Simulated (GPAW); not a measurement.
# Mo chain with an H atom bridging one bond: current against bias, fitted and tested on a withheld row

System: Mo chain with an H atom bridging one bond, 14 Mo and 1 H in the cell. Cell as run: a = 9.000, b = 9.000, c = 31.700 Å, angles 90.0, 90.0, 90.0°, 15 atoms. From the study “A Mo chain with an H atom bridging one bond: transmission at several levels”.

Method: GPAW LCAO, PAW setups; Landauer transmission from Green's functions with principal layers (ASE), zero bias; GPAW LCAO, PAW setups; Landauer transmission from Green's functions with principal layers (ASE), zero bias (GPAW 26.7.0). Settings shared by all rows: DZP basis, PBE, grid spacing 0.2 Å, smearing width 0.1 eV, energies (-2, 2, 0.05) eV, broadening 0.0001 eV, 1×1×3 SCF mesh, 10 k-points along the leads, period 11.25 Å, temperature 500 K. The geometry was built from estimated bond lengths and not relaxed, so the numbers describe this model structure. The run had no spin polarisation, so a magnetic state, which chains and small molecules with open shells often have, wasn't tested. The currents use the zero-bias T(E) throughout, which holds only while the bias is small against the distance to the nearest feature.

Current through one cell, from the zero-bias transmission. not self-consistent under bias; the bias window is split evenly.

Computed values, one withheld:

```
bias (V)  current (μA)
     0.1          41.8
     0.2          83.5
     0.5             ?
       1         414.6
     1.5         611.9
       2         783.3
```

**Question.** Choose a law, fit it, and give the withheld current (bias = 0.5 V).

**Law.** With a transmission fixed at zero bias and a window split evenly, the current is odd in the bias: the first term is the conductance and the next ones follow the change of the transmission across the window. In symbols, I = c1 V + c3 V³ + c5 V⁵, with current in μA.

**Fit.** Least squares on 5 rows gives c1 = 417.135, c3 = -1.1771 and c5 = -1.2984.

```
bias (V)  computed     fit  computed − fit
     0.1      41.8   41.71            0.09
     0.2      83.5   83.42            0.08
       1     414.6  414.66           -0.06
     1.5     611.9  611.87            0.03
       2     783.3  783.30            0.00
```

In this fit the linear term is a conductance of 5.38 G₀ (G₀ = 77.48 μS).

**Prediction.** At bias = 0.5 V the law predicts 208.38 μA. The computed value is 208.5 μA, 0.12 above the prediction (0.1 % of it). The row lies between fitted rows, so this is an interpolation. The miss is 1.9 times the rms residual of the fit, 0.06.

Measured cost: 3.7 min on 1 thread of Arm Neoverse V1, shared host (GPAW, transmission, PBE, LCAO, Mo14H, 15 atoms, k-mesh 1×1×3, basis dzp, transverse mesh 1×1).

[Logs are printed without paths, hosts, clocks, repeated set-up lines and the standing remarks that a program may print on its own settings, such as how far it seeks lower states.]

[Hosts, paths, dates, database ids (printed as entryN), source tags and the programs' standing remarks are cut or masked in the printed files.]
